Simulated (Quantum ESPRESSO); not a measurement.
# Dipole at the next field: 1T-CaBr2, 1 layer

How the rows were computed: Quantum ESPRESSO 7.5, PBE, GBRV ultrasoft; sawtooth field along the normal with dipole correction, ions clamped, threshold 1e-9 Ry; cell area 15.841 Å².

```tsv
field (V/Å)	dipole (e Å a cell)
0	0.00000
0.1	0.03691
0.2	0.07395
```

One more run was made and is withheld. What is the dipole at 0.3 V/Å, and what electrostatic thickness 4πα/A follows from the rows?

**Worked estimate.** The slope is (0.07395 − (0.00000))/0.2 = 0.3697 e Å²/V, so 4πα/A = 180.95 × 0.3697/15.841 = 4.22 Å. Linear response gives p = 0.00000 + 0.3697 × (0.3) = 0.11092 e Å; a parabola through the three rows gives 0.11112.

**Check.** p = 0.11095 e Å. The line misses by 0.0 % of the induced dipole and the parabola by 0.2 %. The response is linear over this range.

Caveats: Electrons alone respond; local and semilocal functionals tend to overscreen.

Wall times in the study that this comes from, which may hold more runs than are used here (Quantum ESPRESSO's pw.x, SCF, PBE, CaBr2, 3 atoms, k-mesh 6×6×1, cutoff 40 Ry): 4 runs, 14 to 17 s each, on 4 MPI ranks of Arm Neoverse V2, shared host.

[Logs are printed without paths, hosts, clocks, repeated set-up lines and the standing remarks that a program may print on its own settings, such as how far it seeks lower states.]
